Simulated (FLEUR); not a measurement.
## free-standing triangular Fe monolayer, spacing 2.52 A: which magnetic order is lowest

Wanted: the moments of free-standing triangular Fe monolayer, spacing 2.52 A and the energy of each order that was tried.

Method: LDA (VWN); all-electron FLAPW film, Dirac cores, scalar-relativistic bands, in FLEUR MaX-R8.1.

This is a report of a sequence of runs, with most program output left out.

## (1) The structure

The cell holds 1 atom: 1 Fe. Cell: a = 2.520 Å, b = 2.520 Å, c = 14.000 Å, α = 90.0°, β = 90.0°, γ = 120.0°. Model lattice. Vacuum lies along c.

As a file:

```xyz
1
Lattice="2.5200 0.0000 0.0000 -1.2600 2.1824 0.0000 0.0000 0.0000 14.0000" Properties=species:S:1:pos:R:3
Fe    0.0000    0.0000    7.0000
```

## (2) Run 1 (ferro +)

The parallel start is the test of whether parallel moments hold.

inpgen writes inp.xml from crystal.txt; cutoffs, mixing, functional, smearing and local orbitals are then set in the file. The k list default-1 (kpts.xml, not shown) is a Γ-centred 12×12×1 mesh; where the ranks do not divide the number of points, some are split in two of half the weight.

inp.xml reads:

```
<?xml version="1.0" encoding="UTF-8" standalone="no"?>
<fleurInput fleurInputVersion="0.39">
   <comment>
      Fe
   </comment>
   <calculationSetup>
      <cutoffs Kmax="3.63" Gmax="10.9" GmaxXC="10.9" numbands="0"/>
      <scfLoop itmax="120" minDistance="0.00002" maxIterBroyd="15" imix="Anderson" alpha="0.03" precondParam="0.0" spinf="2.0" sdNocoIR="T"/>
      <coreElectrons ctail="T" frcor="F" kcrel="0" coretail_lmax="0"/>
      <xcFunctional name="vwn" relativisticCorrections="F"/>
      <magnetism jspins="2"/>
      <soc l_soc="F" theta="0.0" phi="0.0" spav="F"/>
      <expertModes spex="0" secvar="F"/>
      <geometryOptimization l_f="F" forcealpha="1.0" forcemix="BFGS" epsdisp="0.00001" epsforce="0.00001"/>
      <ldaU l_linMix="F" mixParam="0.05" spinf="1.0"/>
   </calculationSetup>
   <cell>
      <bzIntegration valenceElectrons="16.0" mode="hist" fermiSmearingEnergy="0.00183747">
         <kPointListSelection listName="default-1"/>
         <xi:include xmlns:xi="http://www.w3.org/2001/XInclude" href="kpts.xml"> </xi:include>
      </bzIntegration>
      <xi:include xmlns:xi="http://www.w3.org/2001/XInclude" href="sym.xml"> </xi:include>
      <filmLattice scale="1.0" dVac="5.32" dTilda="7.82">
         <bravaisMatrixFilm>
            <row-1>    4.7621098148679719     0.0000000044408564</row-1>
            <row-2>   -2.3810549112701298     4.1241080730520672</row-2>
         </bravaisMatrixFilm>
         <vacuumEnergyParameters vacuum="1" spinUp="-.25" spinDown="-.25"/>
      </filmLattice>
   </cell>
   <atomSpecies>
      <species name="Iron (Fe) 2.800" element="Fe" atomicNumber="26">
         <mtSphere radius="2.26" gridPoints="747" logIncrement="0.016"/>
         <atomicCutoffs lmax="8" lnonsphr="6"/>
         <electronConfig flipSpins="F">
            <coreConfig>(1s1/2) (2s1/2) (2p1/2) (2p3/2)</coreConfig>
            <valenceConfig>(3s1/2) (3p1/2) (3p3/2) (4s1/2) (3d3/2) (3d5/2)</valenceConfig>
            <stateOccupation state="(3d3/2)" spinUp="1.4" spinDown="1.0"/>
            <stateOccupation state="(3d5/2)" spinUp="3.0" spinDown="0.6"/>
         </electronConfig>
         <energyParameters s="4" p="4" d="3" f="4"/>
         <lo type="SCLO" l="0" n="3" eDeriv="0"/>
         <lo type="SCLO" l="1" n="3" eDeriv="0"/>
      </species>
   </atomSpecies>
   <atomGroups>
      <atomGroup species="Iron (Fe) 2.800">
         <filmPos label="                   1">.0000000000 .0000000000 .0000000000</filmPos>
         <force calculate="T" relaxXYZ="TTT"/>
      </atomGroup>
   </atomGroups>
   <output dos="F" band="F" slice="F">
      <bandDOS minEnergy="-.5*Htr" maxEnergy="0.5*Htr" sigma="0.015" storeEVData="T"/>
      <plotting iplot="0" polar="F">
         <plot TwoD="T" vec1="  1.0  0.0  0.0" vec2="  0.0  1.0  0.0" vec3="  0.0  0.0  1.0" zero="  0.0  0.0 -0.5" file="plot"/>
      </plotting>
      <moessbauerParams electricFieldGradient="F" isomerShift="F" coreHyperfine="F" valenceHyperfine="F"/>
   </output>
</fleurInput>
```

crystal.txt reads:

```
Fe
&input film=T cartesian=F /
2.51999998988  0.00000000235  0.00000000000
-1.25999999697  2.18238400759  0.00000000000
0.00000000000  0.00000000000  1.00000000000
1.8897261246
1.0 1.0 1.0

1
26 0.00000000000  0.00000000000  0.00000000000 : 2.800

&kpt div1=12 div2=12 div3=1 gamma=T /
```

Run with:

```bash
> OMP_NUM_THREADS=1 inpgen -f crystal.txt > inpgen.log  # inp.xml is then edited as shown
> OMP_NUM_THREADS=1 mpirun -n 2 fleur_MPI > fleur.log
```

It took 11 s on 2 MPI ranks of Intel Xeon at 2.70GHz, shared host; peak memory 0.12 GiB; 22 s of CPU time.

Numbers from this step:

- free energy: -34572.5089 eV
- program's band gap on this mesh (in a metal only a level spacing): 0.1023 eV
- magnetization: 2.84 μB
- final state: ferromagnetic
- largest moment: 2.763 μB

After 23 cycles the largest moment stands at 2.76 μB.

## (3) Start 2: antiferro q=(0,1/2,0) +-

Another pattern of signs weighs the neighbour shells otherwise.

The cell is doubled to 2 atoms to hold this order. The mesh is halved along the doubled vector, so that both cells sample the same points. The k list default-1 (kpts.xml, not shown) is a Γ-centred 12×6×1 mesh.

Edit inp.xml of step 2 so:

```diff
@@ -17,3 +17,3 @@
    <cell>
-      <bzIntegration valenceElectrons="16.0" mode="hist" fermiSmearingEnergy="0.00183747">
+      <bzIntegration valenceElectrons="32.0" mode="hist" fermiSmearingEnergy="0.00183747">
          <kPointListSelection listName="default-1"/>
@@ -24,4 +24,4 @@
          <bravaisMatrixFilm>
-            <row-1>    4.7621098148679719     0.0000000044408564</row-1>
-            <row-2>   -2.3810549112701298     4.1241080730520672</row-2>
+            <row-1>    4.7621098339919996     0.0000000000000000</row-1>
+            <row-2>   -4.7621098339919996     8.2482161174180924</row-2>
          </bravaisMatrixFilm>
@@ -44,2 +44,15 @@
       </species>
+      <species name="Iron (Fe) -2.800" element="Fe" atomicNumber="26">
+         <mtSphere radius="2.26" gridPoints="747" logIncrement="0.016"/>
+         <atomicCutoffs lmax="8" lnonsphr="6"/>
+         <electronConfig flipSpins="F">
+            <coreConfig>(1s1/2) (2s1/2) (2p1/2) (2p3/2)</coreConfig>
+            <valenceConfig>(3s1/2) (3p1/2) (3p3/2) (4s1/2) (3d3/2) (3d5/2)</valenceConfig>
+            <stateOccupation state="(3d3/2)" spinUp="1.0" spinDown="1.4"/>
+            <stateOccupation state="(3d5/2)" spinUp="0.6" spinDown="3.0"/>
+         </electronConfig>
+         <energyParameters s="4" p="4" d="3" f="4"/>
+         <lo type="SCLO" l="0" n="3" eDeriv="0"/>
+         <lo type="SCLO" l="1" n="3" eDeriv="0"/>
+      </species>
    </atomSpecies>
@@ -48,2 +61,6 @@
          <filmPos label="                   1">.0000000000 .0000000000 .0000000000</filmPos>
+         <force calculate="T" relaxXYZ="TTT"/>
+      </atomGroup>
+      <atomGroup species="Iron (Fe) -2.800">
+         <filmPos label="                   2">.0000000000 1.000/2.000 .0000000000</filmPos>
          <force calculate="T" relaxXYZ="TTT"/>
```

crystal.txt reads:

```
Fe
&input film=T cartesian=F /
2.52000000000  0.00000000000  0.00000000000
-2.52000000000  4.36476800000  0.00000000000
0.00000000000  0.00000000000  1.00000000000
1.8897261246
1.0 1.0 1.0

2
26 0.00000000000  0.00000000000  0.00000000000 : 2.800
26 0.00000000000  0.50000000000  0.00000000000 : -2.800

&kpt div1=12 div2=6 div3=1 gamma=T /
```

The job ended after 51 s (2 MPI ranks; peak memory 0.23 GiB; 1.7 min of CPU time).

Read from the output:

| Quantity | Value |
| --- | --- |
| free energy | -69144.6378 eV |
| program's band gap on this mesh (in a metal only a level spacing) | 1.00e-10 eV |
| magnetization | 0 μB |
| final state | antiferromagnetic |
| largest moment | 2.612 μB |

It lies 190 meV a seeded atom over the first start, and its largest moment is 2.61 μB against 2.76 μB.

## (4) Start 3: no spin polarisation

A spinless run gives the zero against which the gain from the moments is read.

The k list default-1 (kpts.xml, not shown) is a Γ-centred 12×12×1 mesh.

inp.xml reads:

```
<?xml version="1.0" encoding="UTF-8" standalone="no"?>
<fleurInput fleurInputVersion="0.39">
   <comment>
      Fe
   </comment>
   <calculationSetup>
      <cutoffs Kmax="3.63" Gmax="10.9" GmaxXC="10.9" numbands="0"/>
      <scfLoop itmax="120" minDistance="0.00002" maxIterBroyd="15" imix="Anderson" alpha="0.03" precondParam="0.0" spinf="2.0" sdNocoIR="T"/>
      <coreElectrons ctail="T" frcor="F" kcrel="0" coretail_lmax="0"/>
      <xcFunctional name="vwn" relativisticCorrections="F"/>
      <magnetism jspins="1"/>
      <soc l_soc="F" theta="0.0" phi="0.0" spav="F"/>
      <expertModes spex="0" secvar="F"/>
      <geometryOptimization l_f="F" forcealpha="1.0" forcemix="BFGS" epsdisp="0.00001" epsforce="0.00001"/>
      <ldaU l_linMix="F" mixParam="0.05" spinf="1.0"/>
   </calculationSetup>
   <cell>
      <bzIntegration valenceElectrons="16.0" mode="hist" fermiSmearingEnergy="0.00183747">
         <kPointListSelection listName="default-1"/>
         <xi:include xmlns:xi="http://www.w3.org/2001/XInclude" href="kpts.xml"> </xi:include>
      </bzIntegration>
      <xi:include xmlns:xi="http://www.w3.org/2001/XInclude" href="sym.xml"> </xi:include>
      <filmLattice scale="1.0" dVac="5.32" dTilda="7.82">
         <bravaisMatrixFilm>
            <row-1>    4.7621098148679719     0.0000000044408564</row-1>
            <row-2>   -2.3810549112701298     4.1241080730520672</row-2>
         </bravaisMatrixFilm>
         <vacuumEnergyParameters vacuum="1" spinUp="-.25" spinDown="-.25"/>
      </filmLattice>
   </cell>
   <atomSpecies>
      <species name="Iron (Fe)" element="Fe" atomicNumber="26">
         <mtSphere radius="2.26" gridPoints="747" logIncrement="0.016"/>
         <atomicCutoffs lmax="8" lnonsphr="6"/>
         <electronConfig flipSpins="F">
            <coreConfig>(1s1/2) (2s1/2) (2p1/2) (2p3/2)</coreConfig>
            <valenceConfig>(3s1/2) (3p1/2) (3p3/2) (4s1/2) (3d3/2) (3d5/2)</valenceConfig>
            <stateOccupation state="(3d3/2)" spinUp="1.200000" spinDown="1.200000"/>
            <stateOccupation state="(3d5/2)" spinUp="1.800000" spinDown="1.800000"/>
         </electronConfig>
         <energyParameters s="4" p="4" d="3" f="4"/>
         <lo type="SCLO" l="0" n="3" eDeriv="0"/>
         <lo type="SCLO" l="1" n="3" eDeriv="0"/>
      </species>
   </atomSpecies>
   <atomGroups>
      <atomGroup species="Iron (Fe)">
         <filmPos label="                   1">.0000000000 .0000000000 .0000000000</filmPos>
         <force calculate="T" relaxXYZ="TTT"/>
      </atomGroup>
   </atomGroups>
   <output dos="F" band="F" slice="F">
      <bandDOS minEnergy="-.5*Htr" maxEnergy="0.5*Htr" sigma="0.015" storeEVData="T"/>
      <plotting iplot="0" polar="F">
         <plot TwoD="T" vec1="  1.0  0.0  0.0" vec2="  0.0  1.0  0.0" vec3="  0.0  0.0  1.0" zero="  0.0  0.0 -0.5" file="plot"/>
      </plotting>
      <moessbauerParams electricFieldGradient="F" isomerShift="F" coreHyperfine="F" valenceHyperfine="F"/>
   </output>
</fleurInput>
```

crystal.txt reads:

```
Fe
&input film=T cartesian=F /
2.51999998988  0.00000000235  0.00000000000
-1.25999999697  2.18238400759  0.00000000000
0.00000000000  0.00000000000  1.00000000000
1.8897261246
1.0 1.0 1.0

1
26 0.00000000000  0.00000000000  0.00000000000

&kpt div1=12 div2=12 div3=1 gamma=T /
```

Wall time 6.6 s (2 MPI ranks); peak memory 0.1 GiB; 13 s of CPU time.

Numbers from this step:

- free energy: -34571.7409 eV
- program's band gap on this mesh (in a metal only a level spacing): 0 eV
- final state: non-magnetic (no spin polarisation)

It lies 768 meV a seeded atom over the first start.

## (5) Ranking

Free energies are divided by the number of seeded atoms, so that cells of unlike size compare. Wavevectors q in the names are fractions of the primitive cell's reciprocal vectors.

Orders:

```
                   start        final state  typed order kept  energy over the lowest (meV a seeded atom)  largest sphere moment (μB)  net moment (μB a primitive cell)  mesh matched  CPU time (s)
                 ferro +      ferromagnetic               yes                                           0                       2.763                              2.84           yes         21.92
antiferro q=(0,1/2,0) +-  antiferromagnetic               yes                                       190.1                       2.612                                 0           yes         101.7
    no spin polarisation       non-magnetic                 -                                         768                           0                                 0           yes         12.54
```

## (6) Results

| Property | Result |
| --- | --- |
| lowest state found | ferromagnetic (typed ferro +) |
| largest site spin moment | 2.76 μB |
| next finished state | antiferromagnetic, 190 meV a seeded atom higher |
| energy gained by spin polarisation | 768 meV a seeded atom |

**Reading.** The lowest state found is ferromagnetic, reached from the start ferro +, with moments up to 2.76 μB. The next finished state costs 190 meV a seeded atom. Forming the largest moments gains far more than ordering them, so they should outlast the ordering temperature. Only 3 starts were tried; other patterns of signs, canted and longer-period orders were not.

[Logs and program files are shortened in this print: banners, set-up blocks, solver, clock and traceback lines can be left out without a mark of their own.]

[Logs are printed without paths, hosts, clocks, repeated set-up lines and the standing remarks that a program may print on its own settings, such as how far it seeks lower states.]

[Hosts, paths, dates, database ids (printed as entryN), source tags and the programs' standing remarks are cut or masked in the printed files.]

[Where a cell is said to come from a database of computed structures, the database is the Materials Project.]
